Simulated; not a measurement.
**Generalised stacking fault on (110) of a KCl-RbCl solid solution (80 atoms) in motion**

Aim: follow generalised stacking fault on (110) of a KCl-RbCl solid solution (80 atoms) for a short time with forces from DFT, then look at structure and electrons in the last frame.

Calculated with an electronic-structure code; Kohn-Sham DFT, revPBE, PAW (set soft_2), plane waves.

## 1. The structure

The cell holds 80 atoms: 13 Rb, 40 Cl and 27 K. Cell: a = 7.339 Å, b = 10.379 Å, c = 26.163 Å, α = 90.0°, β = 84.6°, γ = 90.0°. It derives from KCl and RbCl. CsCl-type KCl lattice (a = 3.6697 Å, the value set for the mixture), cell with z along [110], 2 x 2 x 5 periods; the third cell vector is tilted by 0.667 of [001] and lengthened by 0.1 Å, so the cell holds one fault; displaced by a Gaussian of 0.01 Å; 13 of 40 K sites given to Rb at random (lattice constant by Vegard's rule between KCl and RbCl).

Limits known from the start: The host structure and its lattice constant were typed by rule, without a check against the phase diagram.

## 2. Dynamics started at 900 K

A Langevin thermostat couples each atom to a heat bath, at the price of damped dynamics. The time step is 2.0 fs.

Input file input.yaml:

```yaml
crystal:
  lattice:
    - [7.3394, 0.0, 0.0]
    - [0.0, 10.37948, 0.0]
    - [2.44644, 0.0, 26.0487]
  atoms:
    - { symbol: Rb, position: [0.66727, 0.00092, 0.99566] }
    - { symbol: Cl, position: [0.2163, 0.00062, 0.09925] }
    - { symbol: K, position: [0.16859, 0.99894, 0.99608] }
    - { symbol: Cl, position: [0.71814, 0.9991, 0.09992] }
    - { symbol: K, position: [0.66572, 0.49869, 0.99572] }
    - { symbol: Cl, position: [0.2184, 0.49817, 0.09923] }
    - { symbol: K, position: [0.16557, 0.49943, 0.99551] }
    - { symbol: Cl, position: [0.71987, 0.49891, 0.09929] }
    - { symbol: K, position: [0.96849, 0.25071, 0.09866] }
    - { symbol: Cl, position: [0.18495, 0.24935, 0.19882] }
    - { symbol: Rb, position: [0.46696, 0.24975, 0.0991] }
    - { symbol: Cl, position: [0.68533, 0.24953, 0.19853] }
    - { symbol: K, position: [0.9357, 0.99888, 0.19899] }
    - { symbol: Cl, position: [0.15127, 0.00132, 0.29812] }
    - { symbol: Rb, position: [0.4335, 0.00078, 0.19902] }
    - { symbol: Cl, position: [0.65083, 0.99887, 0.29884] }
    - { symbol: K, position: [0.96548, 0.74814, 0.09963] }
    - { symbol: Cl, position: [0.18261, 0.75033, 0.19914] }
    - { symbol: K, position: [0.46849, 0.75142, 0.09866] }
    - { symbol: Cl, position: [0.68487, 0.74958, 0.1989] }
    - { symbol: K, position: [0.93337, 0.50196, 0.19937] }
    - { symbol: Cl, position: [0.15028, 0.49997, 0.29846] }
    - { symbol: K, position: [0.43378, 0.50155, 0.19845] }
    - { symbol: Cl, position: [0.65118, 0.49973, 0.29901] }
    - { symbol: K, position: [0.89881, 0.24855, 0.29879] }
    - { symbol: Cl, position: [0.11673, 0.25023, 0.39814] }
    - { symbol: K, position: [0.40173, 0.24952, 0.29866] }
    - { symbol: Cl, position: [0.61496, 0.25172, 0.39778] }
    - { symbol: Rb, position: [0.86465, 0.99859, 0.39799] }
    - { symbol: Cl, position: [0.08383, 0.00269, 0.49788] }
    - { symbol: Rb, position: [0.36419, 0.00218, 0.39826] }
    - { symbol: Cl, position: [0.58439, 0.99894, 0.49801] }
    - { symbol: K, position: [0.90062, 0.74991, 0.29759] }
    - { symbol: Cl, position: [0.11561, 0.75149, 0.3978] }
    - { symbol: Rb, position: [0.40052, 0.75012, 0.2985] }
    - { symbol: Cl, position: [0.61756, 0.7496, 0.39834] }
    - { symbol: K, position: [0.868, 0.50076, 0.39757] }
    - { symbol: Cl, position: [0.08147, 0.49905, 0.49769] }
    - { symbol: K, position: [0.36812, 0.49924, 0.39807] }
    - { symbol: Cl, position: [0.5833, 0.50026, 0.49752] }
    - { symbol: Rb, position: [0.83433, 0.24981, 0.49807] }
    - { symbol: Cl, position: [0.04945, 0.24918, 0.5978] }
    - { symbol: K, position: [0.33484, 0.25017, 0.49754] }
    - { symbol: Cl, position: [0.55185, 0.24835, 0.59776] }
    - { symbol: K, position: [0.80171, 0.99892, 0.59714] }
    - { symbol: Cl, position: [0.01937, 0.99979, 0.6969] }
    - { symbol: K, position: [0.30424, 0.99889, 0.59774] }
    - { symbol: Cl, position: [0.51603, 0.00089, 0.6967] }
    - { symbol: K, position: [0.83587, 0.75044, 0.49765] }
    - { symbol: Cl, position: [0.05033, 0.74896, 0.59783] }
    - { symbol: K, position: [0.33673, 0.75048, 0.49779] }
    - { symbol: Cl, position: [0.55011, 0.74877, 0.59786] }
    - { symbol: K, position: [0.80066, 0.49884, 0.59711] }
    - { symbol: Cl, position: [0.01752, 0.4991, 0.69631] }
    - { symbol: Rb, position: [0.30109, 0.49942, 0.59705] }
    - { symbol: Cl, position: [0.51685, 0.50057, 0.69699] }
    - { symbol: Rb, position: [0.7683, 0.25001, 0.69702] }
    - { symbol: Cl, position: [0.98254, 0.24898, 0.79682] }
    - { symbol: K, position: [0.2675, 0.24964, 0.69698] }
    - { symbol: Cl, position: [0.48572, 0.25107, 0.79683] }
    - { symbol: K, position: [0.73571, 0.00029, 0.79629] }
    - { symbol: Cl, position: [0.95044, 0.9996, 0.89657] }
    - { symbol: K, position: [0.23589, 0.00109, 0.79594] }
    - { symbol: Cl, position: [0.4521, 0.00119, 0.896] }
    - { symbol: Rb, position: [0.7658, 0.74889, 0.69675] }
    - { symbol: Cl, position: [0.98154, 0.74988, 0.79577] }
    - { symbol: K, position: [0.26968, 0.74961, 0.69764] }
    - { symbol: Cl, position: [0.48489, 0.74917, 0.79655] }
    - { symbol: Rb, position: [0.73353, 0.50013, 0.79658] }
    - { symbol: Cl, position: [0.95318, 0.50137, 0.89549] }
    - { symbol: Rb, position: [0.23606, 0.50019, 0.79643] }
    - { symbol: Cl, position: [0.45322, 0.49923, 0.89666] }
    - { symbol: K, position: [0.6995, 0.24854, 0.89646] }
    - { symbol: Cl, position: [0.919, 0.24951, 0.99587] }
    - { symbol: K, position: [0.20233, 0.24925, 0.89615] }
    - { symbol: Cl, position: [0.41716, 0.2492, 0.99604] }
    - { symbol: K, position: [0.70239, 0.74971, 0.89558] }
    - { symbol: Cl, position: [0.9171, 0.74949, 0.99572] }
    - { symbol: Rb, position: [0.20284, 0.75033, 0.89632] }
    - { symbol: Cl, position: [0.42039, 0.75161, 0.99571] }
kpoints:
  mp_grid: { grid: [1, 1, 1] }
hamiltonian:
  xc: revpbe
scf:
  occupations: { method: fermi_dirac, width: 0.05 }
output:
  forces: true
  stress: true
md:
  timestep: 2.0
  n_steps: 48
  ensemble: nvt_langevin
  temperature: 900
  initial_velocities: maxwell_boltzmann
  seed: 8230
```

Run with:

```bash
> dft run input.yaml --threads 8 --pin off --max-ram 15872MiB --backend cpu --events-out ev --progress --plain --runs-dir out
```

Numbers of over 12 decimals in the logs are rounded to 6 here.

Log:

```text
Warning: md: disabling space-group detection — thermal motion breaks the input geometry's symmetry, so no spatial operation reduces the k-mesh or symmetrises the density; time reversal is kept, so that k and −k are solved as one point where they differ and the mesh holds both, and exact exchange and, on two spinor components, a DFT+U term hold to it where the run has them: [...]
Warning: output.stress: scf.convergence.dr2_threshold = 8e-8 eV (the default of an md: trajectory) is looser than the 8e-9 eV advised for a printed stress (1e-10 eV for each atom of the cell: 80). What an SCF threshold leaves in a stress goes as its square root, and in the free energy as the threshold itself, and one threshold admits the most on a small cell: [...]
Engine: dft, aarch64-unknown-linux-gnu
Pseudopotentials: kind: paw
Pseudopotential: Rb, paw, valence charge 9, recommended cutoff 420 eV (normal), Rb.paw
Pseudopotential: Cl, paw, valence charge 7, recommended cutoff 420 eV (normal), Cl.paw
Pseudopotential: K, paw, valence charge 9, recommended cutoff 420 eV (normal), K.paw
[... 5 lines on functional and potentials left out ...]
Crystal: 80 atoms, lattice volume = 1984.368 Å³
Basis set: ecut = 420 eV, 38795 PW (Γ), exchange–correlation on 100×144×360 points (8 copies of the dense FFT grid, shifted against one another)
Bands: 400, of which v1, the nominal top of the filled ones, is band 320 counted from 1 (319 counted from 0)
Symmetry: 1 space group operations
k-points: 1
[... 10 lines on functional and potentials left out ...]
Initial density: superposition of atomic densities (neutral atoms: chi_scale 0, normalization atom), corrected by the library's trained network
Initial wavefunctions: pseudopotential atomic-orbital guess
Functional: x = revpbe(κ = 1.245, μ = 0.219515), c = pbe(β = 0.066725)
SCF iter   1: F=—  HF=-127565.810479 eV  |F-HF|=—  |Δ(HF+E_count)|=         —  Δρ=3.33e-3  dr2=2.81e-1  ethr=1.77e-3  ⟨swp⟩=12.0  Hψ=2224  notcnv=0  defer=37
preconditioner: auto → Resta (q_TF=auto, 2.259 Å⁻¹)  ε∞=2.9  [insulator: Δε(μ)=5.818 eV  Ē_g=14.349 eV  σ=0.050 eV  W_gap=1.00  n_scr=392 (ndim 8)  ℏωp=19.7 eV  f_vac=0.002  D(μ)=0.00/eV (n_scr^D=0)  ε∞_Penn≈2.9]
SCF iter   2: F=—  HF=-127565.736031 eV  |F-HF|=—  |Δ(HF+E_count)|=   7.44e-2  Δρ=1.68e-3  dr2=5.72e-2  ethr=4.40e-5  ⟨swp⟩=3.0  Hψ=740  notcnv=0  defer=46
SCF iter   3: F=—  HF=-127565.747788 eV  |F-HF|=—  |Δ(HF+E_count)|=   1.18e-2  Δρ=4.82e-4  dr2=5.31e-3  ethr=8.94e-6  ⟨swp⟩=2.0  Hψ=449  notcnv=0  defer=46
SCF iter   4: F=—  HF=-127565.752243 eV  |F-HF|=—  |Δ(HF+E_count)|=   4.46e-3  Δρ=9.65e-5  dr2=2.17e-4  ethr=8.30e-7  ⟨swp⟩=2.0  Hψ=609  notcnv=0  defer=46
SCF iter   5: F=—  HF=-127565.752730 eV  |F-HF|=—  |Δ(HF+E_count)|=   4.86e-4  Δρ=2.76e-5  dr2=1.45e-5  ethr=3.39e-8  ⟨swp⟩=3.0  Hψ=610  notcnv=0  defer=46
SCF iter   6: F=—  HF=-127565.752405 eV  |F-HF|=—  |Δ(HF+E_count)|=   3.24e-4  Δρ=6.13e-6  dr2=8.53e-7  ethr=2.26e-9  ⟨swp⟩=2.0  Hψ=720  notcnv=0  defer=71
SCF iter   7: F=-127565.752407 eV  HF=-127565.752407 eV  |F-HF|=1.12e-7  |Δ(HF+E_count)|=   1.28e-6  Δρ=1.84e-6  dr2=7.51e-8  ethr=1.25e-11  ⟨swp⟩=4.0  Hψ=1356  notcnv=0
SCF 1 converged in 7 iterations: F = -127565.752407 eV  dr2 = 7.51e-8
  greatest PAW one-centre occupation: 0.988 electrons in one spin orbital (limit 2), on the K atom at site 8 (counted from 0), in its partial waves of l = 0
md step     0: t =     0.00 fs  T =   888.8 K  F+E_penalty+E_count = -127565.75240681 eV  E_kin = 9.190386 eV  P_inst = 8.2434 GPa  (7 SCF iters)
[... from here on, the SCF cycles and remarks between the steps are left out ...]
md step     1: t =     2.00 fs  T =   895.2 K  F+E_penalty+E_count = -127565.77109581 eV  E_kin = 9.257369 eV  P_inst = 8.2416 GPa  (6 SCF iters)
md step     2: t =     4.00 fs  T =   872.6 K  F+E_penalty+E_count = -127565.75135135 eV  E_kin = 9.023534 eV  P_inst = 8.2320 GPa  (6 SCF iters)
md step     3: t =     6.00 fs  T =   843.7 K  F+E_penalty+E_count = -127565.69741888 eV  E_kin = 8.724345 eV  P_inst = 8.2265 GPa  (7 SCF iters)
md step     4: t =     8.00 fs  T =   807.0 K  F+E_penalty+E_count = -127565.61569542 eV  E_kin = 8.345015 eV  P_inst = 8.2229 GPa  (6 SCF iters)
md step     5: t =    10.00 fs  T =   781.8 K  F+E_penalty+E_count = -127565.50557397 eV  E_kin = 8.084155 eV  P_inst = 8.2319 GPa  (5 SCF iters)
md step     6: t =    12.00 fs  T =   777.4 K  F+E_penalty+E_count = -127565.37178139 eV  E_kin = 8.038938 eV  P_inst = 8.2578 GPa  (5 SCF iters)
md step     7: t =    14.00 fs  T =   809.5 K  F+E_penalty+E_count = -127565.22145617 eV  E_kin = 8.371292 eV  P_inst = 8.3072 GPa  (5 SCF iters)
md step     8: t =    16.00 fs  T =   768.1 K  F+E_penalty+E_count = -127565.04942946 eV  E_kin = 7.942837 eV  P_inst = 8.3203 GPa  (5 SCF iters)
md step     9: t =    18.00 fs  T =   757.4 K  F+E_penalty+E_count = -127564.85121651 eV  E_kin = 7.832030 eV  P_inst = 8.3558 GPa  (5 SCF iters)
md step    10: t =    20.00 fs  T =   734.6 K  F+E_penalty+E_count = -127564.63038923 eV  E_kin = 7.596838 eV  P_inst = 8.3892 GPa  (6 SCF iters)
md step    11: t =    22.00 fs  T =   710.8 K  F+E_penalty+E_count = -127564.38983059 eV  E_kin = 7.350128 eV  P_inst = 8.4266 GPa  (5 SCF iters)
md step    12: t =    24.00 fs  T =   666.8 K  F+E_penalty+E_count = -127564.13334556 eV  E_kin = 6.895629 eV  P_inst = 8.4556 GPa  (5 SCF iters)
md step    13: t =    26.00 fs  T =   629.4 K  F+E_penalty+E_count = -127563.86783545 eV  E_kin = 6.508299 eV  P_inst = 8.4895 GPa  (5 SCF iters)
md step    14: t =    28.00 fs  T =   593.4 K  F+E_penalty+E_count = -127563.59138321 eV  E_kin = 6.135758 eV  P_inst = 8.5272 GPa  (5 SCF iters)
md step    15: t =    30.00 fs  T =   597.3 K  F+E_penalty+E_count = -127563.30555804 eV  E_kin = 6.176109 eV  P_inst = 8.5892 GPa  (5 SCF iters)
md step    16: t =    32.00 fs  T =   573.6 K  F+E_penalty+E_count = -127563.01405934 eV  E_kin = 5.931756 eV  P_inst = 8.6367 GPa  (5 SCF iters)
md step    17: t =    34.00 fs  T =   558.7 K  F+E_penalty+E_count = -127562.72943695 eV  E_kin = 5.777297 eV  P_inst = 8.6872 GPa  (5 SCF iters)
md step    18: t =    36.00 fs  T =   578.5 K  F+E_penalty+E_count = -127562.44309251 eV  E_kin = 5.981755 eV  P_inst = 8.7569 GPa  (5 SCF iters)
md step    19: t =    38.00 fs  T =   544.5 K  F+E_penalty+E_count = -127562.15521462 eV  E_kin = 5.630350 eV  P_inst = 8.7972 GPa  (5 SCF iters)
md step    20: t =    40.00 fs  T =   531.4 K  F+E_penalty+E_count = -127561.88139171 eV  E_kin = 5.495163 eV  P_inst = 8.8471 GPa  (7 SCF iters)
md step    21: t =    42.00 fs  T =   550.2 K  F+E_penalty+E_count = -127561.61661636 eV  E_kin = 5.689201 eV  P_inst = 8.9135 GPa  (5 SCF iters)
md step    22: t =    44.00 fs  T =   526.9 K  F+E_penalty+E_count = -127561.36572504 eV  E_kin = 5.448687 eV  P_inst = 8.9530 GPa  (5 SCF iters)
md step    23: t =    46.00 fs  T =   515.5 K  F+E_penalty+E_count = -127561.13168583 eV  E_kin = 5.330608 eV  P_inst = 8.9942 GPa  (5 SCF iters)
[...]
md step    41: t =    82.00 fs  T =   566.9 K  F+E_penalty+E_count = -127559.87198922 eV  E_kin = 5.862595 eV  P_inst = 9.2114 GPa  (5 SCF iters)
md step    42: t =    84.00 fs  T =   572.7 K  F+E_penalty+E_count = -127559.85884854 eV  E_kin = 5.922321 eV  P_inst = 9.2138 GPa  (5 SCF iters)
md step    43: t =    86.00 fs  T =   578.8 K  F+E_penalty+E_count = -127559.84558038 eV  E_kin = 5.985575 eV  P_inst = 9.2176 GPa  (5 SCF iters)
md step    44: t =    88.00 fs  T =   593.7 K  F+E_penalty+E_count = -127559.83100237 eV  E_kin = 6.139513 eV  P_inst = 9.2270 GPa  (5 SCF iters)
md step    45: t =    90.00 fs  T =   614.6 K  F+E_penalty+E_count = -127559.81597345 eV  E_kin = 6.355302 eV  P_inst = 9.2398 GPa  (5 SCF iters)
md step    46: t =    92.00 fs  T =   620.2 K  F+E_penalty+E_count = -127559.79195409 eV  E_kin = 6.413015 eV  P_inst = 9.2465 GPa  (5 SCF iters)
md step    47: t =    94.00 fs  T =   631.4 K  F+E_penalty+E_count = -127559.76643450 eV  E_kin = 6.528716 eV  P_inst = 9.2563 GPa  (5 SCF iters)
md step    48: t =    96.00 fs  T =   656.0 K  F+E_penalty+E_count = -127559.74156597 eV  E_kin = 6.783239 eV  P_inst = 9.2733 GPa  (6 SCF iters)
SCF converged after 6 iterations
Free energy (F): -127559.741566 eV
Harris-Foulkes:  -127559.741566 eV  (|F-HF|=3.33e-8)
Internal energy: -127559.741566 eV  (E = F + TS)
E sigma→0 (E₀):  -127559.741566 eV
Fermi energy:    6.816393 eV
--- Per-component energies (eV) ---
  E_band       = -3425.826351
  E_kinetic    = 16002.864378
  E_local      = -28405.646637  (includes V_loc(G=0)·N_el)
  E_nonlocal   = 3698.638856
  E_hartree    = 8819.355536
  E_xc         = -9759.302831
  E_vxc        = -11251.090024  (∫ρ·V_xc dr)
  E_paw        = -81741.603883  (= ΣΔE_a)
  E_vpaw       = -1109.305970  (= ΣTr[D̂ρ^β])
  E_aug_tail   = 0.003405  (compensation charges beyond the density's cutoff)
  E_ewald      = -36171.214646
  E_core_change = -2.835745  (= ΣΔE_core)
  E_smearing   = -0.000000  (= −TS)
  E_closure    = -0.000000  (closes the sum)
  Σ components = -127559.741566   (vs F -127559.741566, Δ=0.00e0)
--- Forces (eV/Å), atoms counted from 1 ---
  atom   1  Rb     0.10918640    -0.21421361     1.10647273
  atom   2  Cl    -0.31862085    -0.11276006    -0.20951236
  atom   3  K      0.22500297     0.11105285     0.19922251
  atom   4  Cl     0.01091424    -0.07732832    -0.96142884
  atom   5  K     -0.13609351    -0.66448697     0.16439720
  atom   6  Cl     0.28779530    -0.08360702     0.13702770
  atom   7  K     -0.35822407    -0.21286446     0.17774784
  atom   8  Cl    -0.49053151    -0.03695998    -0.34841438
  atom   9  K      0.22736948     0.47280840    -0.42537589
  atom  10  Cl     0.01088519    -0.35147089     0.06189364
  atom  11  Rb    -0.15964894    -0.37626232     0.15114093
  atom  12  Cl     0.13539889    -0.08904605    -0.27770415
  atom  13  K     -0.17269308    -0.03301342    -0.36790021
  atom  14  Cl     0.96182663     0.11505566     0.75623558
[...]
atom  79  Rb     0.37521530     0.30195908     0.24245824
  atom  80  Cl     0.09309657    -0.30697176     0.09147556
  max |Σ_I F_I| component: 4.36e-5 eV/Å
--- Stress (GPa, compression-positive) ---
       10.103748       0.160190       0.209852
        0.160190       8.212215      -0.095836
        0.209852      -0.095836       8.408635
  P = ⅓ Tr σ = 8.9082 GPa (89.082 kbar)
--- MD trajectory: 48 steps, t = 0.0 → 96.0 fs ---
  final state: T = 656.0 K   F+E_penalty+E_count = -127559.74156597 eV   E_kin = 6.783239 eV
```

Elapsed: 5 min, on 8 threads of Arm Neoverse V2, shared host; peak memory 2.6 GiB.

In the SCF lines HF is the Harris–Foulkes energy and dr2 the Hartree energy of the density residual, in eV; the loop may stop once dr2 is under the threshold and the program's other checks hold. Hψ counts applications of the Hamiltonian.

The program notes that the SCF threshold is loose for the stress and it switched symmetry off.

Rows from the run:

```
time (fs)  T (K)  potential (meV/atom)
      0.0    889                   0.0
      6.0    844                   0.7
     12.0    777                   4.8
     20.0    735                  14.0
     26.0    629                  23.6
     32.0    574                  34.2
     38.0    544                  45.0
     44.0    527                  54.8
     52.0    496                  65.5
     58.0    506                  70.3
     64.0    524                  72.5
     70.0    536                  72.5
     76.0    561                  72.9
     84.0    573                  73.7
     90.0    615                  74.2
     96.0    656                  75.1
```

Mean square displacement from the first frame to the last: Rb 0.087 Å², Cl 0.12 Å², K 0.12 Å².

Mean square displacement against time lag:

```
time lag (fs)  Cl (Å²)   K (Å²)  Rb (Å²)
          2.0   1.6e-4   1.6e-4   8.2e-5
          4.0   6.1e-4   6.4e-4   3.2e-4
          6.0  0.00136  0.00141   7.2e-4
          8.0  0.00237  0.00246  0.00127
         10.0  0.00364  0.00377  0.00197
         12.0  0.00515  0.00532  0.00280
         14.0  0.00689  0.00710  0.00377
         16.0  0.00884  0.00909  0.00486
         18.0   0.0110   0.0113  0.00608
         20.0   0.0133   0.0136  0.00740
         22.0   0.0157   0.0161  0.00883
         24.0   0.0183   0.0187   0.0104
         26.0   0.0210   0.0214   0.0120
         28.0   0.0239   0.0242   0.0137
         30.0   0.0268   0.0271   0.0154
         32.0   0.0298   0.0300   0.0172
         34.0   0.0328   0.0330   0.0191
         36.0   0.0359   0.0360   0.0211
         38.0   0.0390   0.0390   0.0230
         40.0   0.0422   0.0419   0.0250
         42.0   0.0453   0.0449   0.0271
         44.0   0.0484   0.0479   0.0291
         46.0   0.0515   0.0509   0.0312
         48.0   0.0546   0.0538   0.0333
```

Over the second half of 96 fs the temperature averages 550 K, rising from about 512 to 616 K (means over the first and last quarter of that half). From first frame to last Cl has the largest mean square displacement, 0.12 Å² at the end; the farthest move is 0.65 Å. The mean temperature of 550 K lies well off the 900 K of the input, so the thermostat hasn't yet brought the run to equilibrium. The count of bonds goes from 312 in the first frame to 311 in the last, by one set of cutoffs: 1 pairs passed out of them and 0 came within. The run spans 0.10 ps, too short for its means to be equilibrium values.

(Part 1 of 2 ends here.)

[Logs are printed without paths, hosts, clocks, repeated set-up lines and the standing remarks that a program may print on its own settings, such as how far it seeks lower states.]

[Hosts, paths, dates, database ids (printed as entryN), source tags and the programs' standing remarks are cut or masked in the printed files.]
